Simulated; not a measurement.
## the Si face of 3C-SiC(111): modes of surface species

Aim: bond lengths and vibrational modes of species bound on the Si face of 3C-SiC(111).

Calculated with an electronic-structure code; DFT PBE, scalar-relativistic, plane waves, PAW; PAW set soft_1.

### 1. The bulk crystal behind the slab

It takes space group F-43m (No. 216, cubic). Conventional cell: a = 4.370 Å, b = 4.370 Å, c = 4.370 Å, α = 90.00°, β = 90.00°, γ = 90.00°. Nearest to Si lie 4 C at 1.89 Å. Nearest to C lie 4 Si at 1.89 Å. Farther neighbours are not listed.

Structure file:

```cif
data_structure
_symmetry_space_group_name_H-M 'P 1'
_symmetry_Int_Tables_number 1
_cell_length_a 3.0901
_cell_length_b 3.0901
_cell_length_c 3.0901
_cell_angle_alpha 60.000
_cell_angle_beta 60.000
_cell_angle_gamma 60.000
_cell_volume 20.86
loop_
_atom_site_label
_atom_site_type_symbol
_atom_site_fract_x
_atom_site_fract_y
_atom_site_fract_z
_atom_site_occupancy
Si1 Si 0.00000 0.00000 0.00000 1
C2 C 0.25000 0.25000 0.25000 1
```

### 2. Relaxation of the host

The host crystal is relaxed at the same level, and its volume sets the scale of the cells that follow.

The input, input.yaml:

```yaml
crystal:
  lattice:
    - [0.0, 2.185, 2.185]
    - [2.185, 0.0, 2.185]
    - [2.185, 2.185, 0.0]
  atoms:
    - { symbol: Si, position: [0.0, 0.0, 0.0] }
    - { symbol: C, position: [0.25, 0.25, 0.25] }
kpoints:
  mp_grid: { grid: [12, 12, 12] }
hamiltonian:
  xc: pbe
  pseudopotentials: { kind: paw, paw: { folder: soft_1 } }
scf:
  occupations: { method: gaussian, width: 0.02 }
output:
  forces: true
  stress: true
  eigenvalues: true
relax:
  adjacent_minimum: "off"
  f_tol: 0.002
  max_steps: 60
  cell: { stress_tol: 0.02 }
```

Launch:

```
$ dft run input.yaml --threads 8 --pin off --max-ram 20480MiB --backend cpu --events-out ev --progress --plain --runs-dir out
```

Numbers of over 12 decimals in the logs are rounded to 6 here.

The log of the run:

```text
The last accepted step is kept in <dir> (removed where the run ends without a failure and the disk answers)
Engine: dft, x86_64-unknown-linux-gnu
Pseudopotentials: kind: paw
Pseudopotential: Si, paw, valence charge 4, recommended cutoff 420 eV (normal), soft_1/Si.paw
Pseudopotential: C, paw, valence charge 4, recommended cutoff 420 eV (normal), soft_1/C.paw
Functional definition: PBE
[...]
--- Relaxed structure (3 steps of the walk, 3 accepted, 1 SCFs on fresh bases) ---
  F+E_penalty+E_count = -887.16294756 eV   max|allowed force component| = 3.053e-16 eV/Å   (the final SCF, on the basis selected at the relaxed cell)
  cell:  # Å, volume = 21.0011 Å³
    - [0, 2.189797, 2.189797]
    - [2.189797, 0, 2.189797]
    - [2.189797, 2.189797, 0]
  atoms:
    - { symbol: Si, position: [0, 0, 0] }
    - { symbol: C, position: [0.25, 0.25, 0.25] }
[key lines of the parts left out:]
SCF converged after 5 iterations
Free energy (F): -887.162948 eV
Fermi energy:    9.982215 eV
P = ⅓ Tr σ = 0.0171 GPa (0.171 kbar)
```

The job ended after 2.4 s (8 threads of Intel Xeon at 2.70GHz, shared host; peak memory 0.34 GiB).

The steps of the relaxation:

```
step  energy less that of the first step (eV)  largest force component (eV/Å)  pressure (GPa)  volume (Å³)
   1                                   0.0000                          0.0000            1.44        20.86
   2                                  -0.0004                          0.0000            0.67        20.94
   3                                  -0.0005                          0.0000            0.01        21.00
  4*                                  -0.0006                          0.0000            0.02        21.00
```

Relaxation steps marked * repeat the geometry before them on a plane-wave basis chosen anew for their cell, so energy and pressure can jump there.

Forces are held to the 24 operations that the run works with; a distortion that breaks them can't arise in this run.

```
conventional cell, symmetrised  before  after  change
                         a (Å)   4.370  4.380  +0.2 %
                         b (Å)   4.370  4.380  +0.2 %
                         c (Å)   4.370  4.380  +0.2 %
              volume (Å³/atom)   10.43  10.50  +0.7 %
```

The relaxed structure:

```xyz
2
Lattice="0.0000 2.1898 2.1898 2.1898 0.0000 2.1898 2.1898 2.1898 0.0000" Properties=species:S:1:pos:R:3 pbc="T T T"
Si    0.0000    0.0000    0.0000
C     1.0949    1.0949    1.0949
```

This step gave:

| Property | Result |
| --- | --- |
| pressure | 0.01706 GPa |
| gap on the k-mesh | 1.373 eV |
| volume per atom | 10.50 Å³ |

The forces vanish by symmetry.

### 3. Relaxation in the fixed cell: NH2

The slab carries NH2. Its plane takes the lattice constant of the bulk relaxed at this level. The lowest layers and the H atoms that close the back face are held, and the other atoms relax. The program lengthens the typed cell of 29.1 Å along the normal to 52.0 Å, as its cut-off of the electrostatics needs, and moves no atom.

System of this step: NH2 on the Si face of 3C-SiC(111). The cell holds 14 atoms: 5 C, 5 Si, 3 H and 1 N. Cell: a = 3.097 Å, b = 3.097 Å, c = 52.028 Å, α = 90.0°, β = 90.0°, γ = 120.0°. It derives from SiC. Vacuum lies along c.

The input, input.yaml:

```yaml
crystal:
  lattice:
    - [3.0968445568, 0.0, 0.0]
    - [-1.5484222784, 2.6819455976, 0.0]
    - [0.0, 0.0, 29.1466944822]
  atoms:
    - { symbol: C, position: [0.0, 0.0, 0.295707] }
    - { symbol: Si, position: [0.333333, 0.666667, 0.317395] }
    - { symbol: C, position: [0.333333, 0.666667, 0.38246] }
    - { symbol: Si, position: [0.666667, 0.333333, 0.404148] }
    - { symbol: C, position: [0.666667, 0.333333, 0.469213] }
    - { symbol: Si, position: [0.0, 0.0, 0.490901] }
    - { symbol: C, position: [0.0, 0.0, 0.555966] }
    - { symbol: Si, position: [0.333333, 0.666667, 0.577654] }
    - { symbol: C, position: [0.333333, 0.666667, 0.642719] }
    - { symbol: Si, position: [0.666667, 0.333333, 0.664407] }
    - { symbol: H, position: [0.0, 0.0, 0.257884] }
    - { symbol: "N", position: [0.666667, 0.333333, 0.727674] }
    - { symbol: H, position: [0.963913, 0.631543, 0.742116] }
    - { symbol: H, position: [0.665703, 0.035124, 0.742116] }
  periodic: [true, true, false]
kpoints:
  mp_grid: { grid: [10, 10, 1] }
hamiltonian:
  xc: pbe
  pseudopotentials: { kind: paw, paw: { folder: soft_1 } }
scf:
  occupations: { method: gaussian, width: 0.03 }
output:
  forces: true
  eigenvalues: true
relax:
  adjacent_minimum: "off"
  f_tol: 0.003
  max_steps: 120
  constraints: [{ sites: [0, 1, 10] }]
```

The log of the run:

```text
Warning: crystal.periodic: the lattice vector that does not repeat stood 0.000° off the slab's normal, 29.147 Å along it as the deck builds it. The run solves the slab on a vector along the normal, 52.028 Å long, with every atom where it was (on the deck's vector they left 15.03 Å outside them, and the widest stretch free of ions among them is 1.90 Å). A fractional position that the run reports is one of the run's ce [...]
[...]
crystal.periodic: the lattice vector that does not repeat stood 0.000° off the slab's normal, 29.147 Å along it as the deck builds it. The run solves the slab on a vector along the normal, 52.028 Å long, with every atom where it was (on the deck's vector they left 15.03 Å outside them, and the widest stretch free of ions among them is 1.90 Å). A fractional position that the run reports is one of the run's cell, which [...]
[...]
Crystal: 14 atoms, lattice volume = 432.118 Å³
Basis set: ecut = 420 eV, 8417 PW (Γ), exchange–correlation on 48×48×720 points (8 copies of the dense FFT grid, shifted against one another)
Bands: 38, of which v1, the nominal top of the filled ones, is band 24 counted from 1 (23 counted from 0)
Symmetry: 1 space group operations
[...]
k-points: 52 of 100 (time reversal used)
[...]
SCF iter   1: F=—  HF=-4880.064434 eV  |F-HF|=—  |Δ(HF+E_count)|=         —  Δρ=8.34e-2  dr2=3.68e1  ethr=3.10e-3  ⟨swp⟩=12.7  Hψ=17300  notcnv=0  defer=41
[...]
SCF iter  13: F=-4868.520485 eV  HF=-4868.520485 eV  |F-HF|=2.35e-10  |Δ(HF+E_count)|=   1.63e-9  Δρ=4.10e-7  dr2=7.73e-10  ethr=2.58e-11  ⟨swp⟩=3.8  Hψ=7754  notcnv=0
SCF 1 converged in 13 iterations: F = -4868.520485 eV  dr2 = 7.73e-10
[...]
relax step   1: F+E_penalty+E_count = -4868.52048507 eV  Δ(F+E_penalty+E_count) = +0.000e0 eV  max|allowed force component| = 1.471e0 eV/Å  Δτ_max = 0.0000 Å  (13 SCF iters, dr2 threshold 2.25e-7 eV, accepted)
[...]
SCF iter   5: F=-4868.610104 eV  HF=-4868.610175 eV  |F-HF|=7.09e-5  |Δ(HF+E_count)|=   9.09e-5  Δρ=7.68e-5  dr2=9.06e-5  ethr=2.08e-7  ⟨swp⟩=26.0  Hψ=18336  notcnv=0
SCF 2 converged in 5 iterations: F = -4868.610104 eV  dr2 = 9.06e-5
[...]
relax step   2: F+E_penalty+E_count = -4868.61010422 eV  Δ(F+E_penalty+E_count) = -8.962e-2 eV  max|allowed force component| = 7.598e-1 eV/Å  Δτ_max = 0.1464 Å  (5 SCF iters, dr2 threshold 1.00e-4 eV, accepted)
SCF iter   1: F=—  HF=-4868.636798 eV  |F-HF|=—  |Δ(HF+E_count)|=         —  Δρ=3.53e-3  dr2=4.53e-2  ethr=5.77e-4  ⟨swp⟩=3.8  Hψ=4783  notcnv=0  defer=388
[...]
SCF iter   6: F=-4868.624765 eV  HF=-4868.624767 eV  |F-HF|=1.99e-6  |Δ(HF+E_count)|=   2.02e-6  Δρ=2.33e-5  dr2=3.74e-6  ethr=7.52e-8  ⟨swp⟩=25.8  Hψ=17925  notcnv=0
SCF 3 converged in 6 iterations: F = -4868.624765 eV  dr2 = 3.74e-6
[...]
relax step   3: F+E_penalty+E_count = -4868.62476531 eV  Δ(F+E_penalty+E_count) = -1.466e-2 eV  max|allowed force component| = 9.011e-2 eV/Å  Δτ_max = 0.0486 Å  (6 SCF iters, dr2 threshold 3.61e-5 eV, accepted)
[...]
relax step   4: F+E_penalty+E_count = -4868.62563447 eV  Δ(F+E_penalty+E_count) = -8.692e-4 eV  max|allowed force component| = 5.155e-2 eV/Å  Δτ_max = 0.0174 Å  (8 SCF iters, dr2 threshold 5.07e-7 eV, accepted)
[...]
relax step   5: F+E_penalty+E_count = -4868.62589764 eV  Δ(F+E_penalty+E_count) = -2.632e-4 eV  max|allowed force component| = 2.800e-2 eV/Å  Δτ_max = 0.0179 Å  (8 SCF iters, dr2 threshold 1.66e-7 eV, accepted)
[...]
relax step   6: F+E_penalty+E_count = -4868.62600120 eV  Δ(F+E_penalty+E_count) = -1.036e-4 eV  max|allowed force component| = 4.529e-3 eV/Å  Δτ_max = 0.0060 Å  (7 SCF iters, dr2 threshold 2.31e-7 eV, accepted)
SCF iter   1: F=—  HF=-4868.625930 eV  |F-HF|=—  |Δ(HF+E_count)|=         —  Δρ=1.35e-4  dr2=3.20e-5  ethr=6.41e-7  ⟨swp⟩=2.4  Hψ=4268  notcnv=0  defer=109
[...]
SCF iter   8: F=-4868.626005 eV  HF=-4868.626005 eV  |F-HF|=1.46e-11  |Δ(HF+E_count)|=  1.82e-12  Δρ=5.88e-8  dr2=2.61e-11  ethr=1.00e-12  ⟨swp⟩=3.2  Hψ=6401  notcnv=0
SCF 7 converged in 8 iterations: F = -4868.626005 eV  dr2 = 2.61e-11
relax step   7: F+E_penalty+E_count = -4868.62600529 eV  Δ(F+E_penalty+E_count) = -4.090e-6 eV  max|allowed force component| = 8.817e-4 eV/Å  Δτ_max = 0.0027 Å  (8 SCF iters, accepted)
SCF converged after 8 iterations
Free energy (F): -4868.626005 eV
[...]
Internal energy: -4868.626005 eV  (E = F + TS)
E sigma→0 (E₀):  -4868.626005 eV
Fermi energy:    -3.591243 eV
[...]
--- Forces (eV/Å), atoms counted from 1 ---
  atom   1  C     -0.00004527    -0.00008537     0.68733634
  atom   2  Si     0.00019441     0.00084421    -0.66503355
  atom   3  C     -0.00006904    -0.00010217     0.00032866
  atom   4  Si    -0.00002951    -0.00003096    -0.00040316
  atom   5  C     -0.00000609    -0.00003315     0.00048443
  atom   6  Si    -0.00003871    -0.00003596    -0.00046369
  atom   7  C      0.00002530    -0.00005927     0.00023467
  atom   8  Si    -0.00018760    -0.00019189     0.00020509
  atom   9  C     -0.00015447     0.00012683    -0.00045182
  atom  10  Si     0.00004373    -0.00008626     0.00028456
  atom  11  H      0.00003056     0.00014301    -0.02244459
  atom  12  N     -0.00013219     0.00027396    -0.00088174
  atom  13  H      0.00044168    -0.00019807     0.00010453
  atom  14  H     -0.00007055    -0.00055253     0.00069485
  max |Σ_I F_I| component: 1.24e-5 eV/Å
--- Band table (eV; the first three rows and the last of 52) ---
  k-point 0: bands = [... 20 lower, -4.7056, -4.5515, -4.4554, -4.4492, -1.0183 (-1.0186°), -0.5072 (-0.5073°), 0.0678, 0.5691, ... 10 higher]
  k-point 1: bands = [... 20 lower, -5.0714, -4.9422, -4.6242, -4.5359, -0.8406 (-0.8408°), -0.3091 (-0.3092°), 0.2699, 0.7883, ... 10 higher]
  k-point 2: bands = [... 20 lower, -5.4033, -5.2891, -4.9250, -4.7281, -0.3574 (-0.3575°), -0.1380 (-0.1380°), 0.1368 (0.1367°), 0.3150 (0.3148°), ... 10 higher]
  k-point 51: bands = [... 20 lower, -6.3769, -6.0536, -5.7536, -5.6254, -2.7237, -1.8032, -0.7278, 0.1208, ... 10 higher]
  ° read free of the cell's end (the report's vacuum.weakly_bound_levels)
--- Relaxed structure (7 steps of the walk, 7 accepted, 0 SCFs on fresh bases) ---
  F+E_penalty+E_count = -4868.62600529 eV   max|allowed force component| = 8.817e-4 eV/Å
  cell:  # Å, volume = 432.1182 Å³
    - [3.0968445568, 0.0, 0.0]
    - [-1.5484222784, 2.6819455976, 0.0]
    - [0.0, -0.0, 52.027524]
  atoms:
    - { symbol: C, position: [0.0, 0.0, 0.165660] }
    - { symbol: Si, position: [0.333333, 0.666667, 0.177810] }
    - { symbol: C, position: [0.333397, 0.666764, 0.214198] }
    - { symbol: Si, position: [0.666737, 0.333443, 0.226352] }
    - { symbol: C, position: [0.666753, 0.333495, 0.262797] }
    - { symbol: Si, position: [8.09683438877318e-5, 0.00016013, 0.274949] }
    - { symbol: C, position: [-3.533431390690657e-5, 0.000221253, 0.311398] }
    - { symbol: Si, position: [0.333186, 0.666903, 0.323550] }
    - { symbol: C, position: [0.330472, 0.663732, 0.360055] }
    - { symbol: Si, position: [0.661639, 0.327332, 0.371947] }
    - { symbol: H, position: [0.0, 0.0, 0.144471] }
    - { symbol: N, position: [0.628934, 0.299244, 0.405785] }
    - { symbol: H, position: [0.928355, 0.597129, 0.414120] }
    - { symbol: H, position: [0.636564, -0.00627093, 0.412522] }
```

Wall time 2 min (8 threads); peak memory 1.5 GiB.

Relaxation path:

| step | energy less that of the first step (eV) | largest force component (eV/Å) |
| --- | --- | --- |
| 1 | 0.0000 | 1.4713 |
| 2 | -0.0896 | 0.7598 |
| 3 | -0.1043 | 0.0901 |
| 4 | -0.1051 | 0.0515 |
| 5 | -0.1054 | 0.0280 |
| 6 | -0.1055 | 0.0045 |
| 7 | -0.1055 | 0.0009 |

The atoms that moved most (Å):

```csv
atom,dx,dy,dz,length
H14,-0.026,-0.111,-0.168,0.203
N12,-0.064,-0.091,-0.097,0.148
H13,-0.057,-0.092,-0.085,0.137
Si10,-0.006,-0.016,-0.014,0.022
C9,-0.004,-0.008,0.000,0.009
```

Numbers from this step:

| Item | Value |
| --- | --- |
| gap on the k-mesh | 1.716 eV |

The largest force component left on a free atom is 0.88 meV/Å.

(Continued in part 2 of 2.)

[Logs are printed without paths, hosts, clocks, repeated set-up lines and the standing remarks that a program may print on its own settings, such as how far it seeks lower states.]

[Hosts, paths, dates, database ids (printed as entryN), source tags and the programs' standing remarks are cut or masked in the printed files.]
